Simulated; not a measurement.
## TiSi (model cell, started as layered BN type), mode at q = (0, 0.333, 0) of 21.5i cm⁻¹, pattern of space group no. 40: energy from the parent against largest atomic shift, fitted and tested on a withheld row

System: TiSi (model cell, started as layered BN type), mode at q = (0, 0.333, 0) of 21.5i cm⁻¹, pattern of space group no. 40, 6 Ti and 6 Si in the cell. Cell as run: a = 4.346, b = 4.903, c = 11.498 Å, angles 90.0, 79.1, 90.0°, 12 atoms. From the study “TiSi (model cell, started as layered BN type): following an unstable mode”.

Method: DFT PBEsol, scalar-relativistic, plane waves, PAW. Settings shared by all rows: cutoff 420 eV, Methfessel-Paxton occupations, smearing width 0.2 eV. How so shallow a well moves with the k mesh was not tested. Each path keeps the symmetry of its pattern, so a lower phase may lie along a pattern not tried. The volume moved by more than a tenth on the k mesh of the start, so the energy gain is rough. A phonon run warned that its eigensolver left some bands unconverged in a pass. The starting cell was built on a prototype and not taken from a measurement, so the phase need not exist.

Computed values, one withheld:

```tsv
largest atomic shift (Å)	energy from the parent (meV/atom)
0	0.000
0.04	-0.026
0.08	-0.098
0.14	?
0.22	-0.412
0.32	-0.055
0.45	2.408
0.6	9.461
```

**Question.** Fit the rows given and predict the energy from the parent at largest atomic shift = 0.14 Å.

**Law.** Measured from the parent, where it is zero, the energy is expanded in even powers of the amplitude, as for a mode whose two signs are alike. In symbols, E = c2 u² + c4 u⁴ + c6 u⁶, with energy from the parent in meV/atom.

**Fit.** Least squares on 6 rows gives c2 = -16.0494, c4 = 164.288 and c6 = -129.74.

```tsv
largest atomic shift (Å)	computed	fit	computed − fit
0.04	-0.026	-0.0253	-0.0007
0.08	-0.098	-0.0960	-0.0020
0.22	-0.412	-0.4066	-0.0054
0.32	-0.055	-0.0601	0.0051
0.45	2.408	2.4095	-0.0015
0.6	9.461	9.4608	0.0002
```

The quadratic term is negative, so the parent is unstable along this mode; the fit's minimum lies at u = 0.228 Å, 0.409 meV/atom down.

**Prediction.** At largest atomic shift = 0.14 Å the law predicts -0.2524 meV/atom. The computed value is -0.258 meV/atom, 0.0056 below the prediction. The row lies between fitted rows, so this is an interpolation. The miss is 1.7 times the rms residual of the fit, 0.0032.

Measured cost of this study's runs, whether or not they are used above (PBEsol, TiSi, cutoff 420 eV), all on 4 threads of Arm Neoverse V2, shared host:

| run | atoms | k-mesh | q-mesh | runs | wall time |
| --- | --- | --- | --- | --- | --- |
| SCF | 4 | 6×6×4 | – | 1 | 0.55 s |
| cell relaxation | 4 | 12×12×8 | – | 2 | 4.5 to 18 s each |
| DFPT phonons | 4 | 12×12×8 | – | 1 | 35 s |
| DFPT phonons | 4 | 12×12×8 | 3×3×2 | 1 | 4.6 min |
| SCF | 12 | 8×8×8 | – | 9 | 16 to 29 s each |

[Logs are printed without paths, hosts, clocks, repeated set-up lines and the standing remarks that a program may print on its own settings, such as how far it seeks lower states.]

[Hosts, paths, dates, database ids (printed as entryN), source tags and the programs' standing remarks are cut or masked in the printed files.]
